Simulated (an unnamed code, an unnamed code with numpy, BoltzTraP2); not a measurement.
## Ba2TeSe (invented, alpha-NaFeO2 type): Seebeck coefficient, 900 K against p-type doping, fitted and tested on a withheld row

System: Ba2TeSe (invented, alpha-NaFeO2 type), 1 Se, 1 Te and 2 Ba in the cell, space group R-3m. Cell as run: a = 8.277, b = 8.277, c = 8.277 Å, angles 33.4, 33.4, 33.4°, 4 atoms. From the study “Ba2TeSe (invented, alpha-NaFeO2 type): band edges, effective masses and transport”.

Method: DFT PBEsol, scalar-relativistic, plane waves, PAW (unnamed code). Settings shared by all rows: cutoff 420 eV. Semilocal functionals usually give gaps that are too small, and light masses that are too light along with them. Spin–orbit coupling is left out, which can shift and split bands of the heavier elements. The structure was built on a prototype and is not known to exist; its stability against other structures was not tested.

Boltzmann transport in rigid bands with a constant relaxation time, without phonon drag. Mean of the diagonal.

Computed values, one withheld:

```csv
p-type doping (cm⁻³),"Seebeck coefficient, 900 K (μV/K)"
1.000e17,?
1.000e18,724.9
3.000e18,630.9
1.000e19,527.7
3.000e19,434.3
1.000e20,334.6
3.000e20,250.1
1.000e21,170.7
```

Q: Fit the rows given and predict the Seebeck coefficient, 900 K at p-type doping = 1.000e17 cm⁻³.

**Law.** For a non-degenerate semiconductor the Seebeck coefficient moves by (k/e) ln 10 = 198 μV/K for each decade of carriers, a straight line in log10 n. Only rows with |S| over 200 μV/K (a picked bound, near the onset of degeneracy) and past any maximum of |S| are used. In symbols, S = c0 + c1 log10 n, with Seebeck coefficient, 900 K in μV/K.

**Fit.** Least squares on 6 rows: the means are 19.2385 for log10 n and 483.75 for the value; the sums about the means are Sxx = 4.34129 and Sxy = -835.948. So c1 = Sxy/Sxx = -192.557 and c0 = 483.75 − c1 × 19.2385 = 4188.27.

```csv
p-type doping (cm⁻³),log10 n,computed,fit,computed − fit
1.000e18,18,724.9,722.24,2.66
3.000e18,18.477,630.9,630.39,0.51
1.000e19,19,527.7,529.69,-1.99
3.000e19,19.477,434.3,437.84,-3.54
1.000e20,20,334.6,337.13,-2.53
3.000e20,20.477,250.1,245.28,4.82
```

The slope is -193 μV/K a decade, 97 % of the non-degenerate 198.

**Prediction.** At p-type doping = 1.000e17 cm⁻³, log10 n = 17, so the law predicts 914.80 μV/K. The computed value is 864.2 μV/K, 50.60 below the prediction (5.5 % of it). The row lies beyond the fitted rows, so this is an extrapolation. The miss is 17 times the rms residual of the fit, 2.98.

So the prediction fails: the law follows the fitted rows but not this one.

Measured cost of this study's runs, whether or not they are used above (unnamed code, PBEsol, Ba2TeSe, 4 atoms, cutoff 420 eV), all on 2 threads of AMD EPYC 9R45 (Zen 5), shared host:

| run | k-mesh | dense mesh | runs | wall time |
| --- | --- | --- | --- | --- |
| SCF | 6×6×6 | – | 1 | 1.9 s |
| cell relaxation | 6×6×6 | – | 1 | 9.3 s |
| cell relaxation | 9×9×9 | – | 2 | 9.5 to 21 s each |
| SCF, dense-mesh levels and bands, from a saved state | 9×9×9 | 18×18×18 | 1 | 24 s |
| SCF and states at listed k-points, from a saved state | 9×9×9 | – | 3 | 4.4 to 9.6 s each |

[Launcher and loader lines and one remark on files are left out of these logs.]

[Logs are printed without paths, hosts, clocks, repeated set-up lines and the standing remarks that a program may print on its own settings, such as how far it seeks lower states.]

[Hosts, paths, dates, database ids (printed as entryN), source tags and the programs' standing remarks are cut or masked in the printed files.]
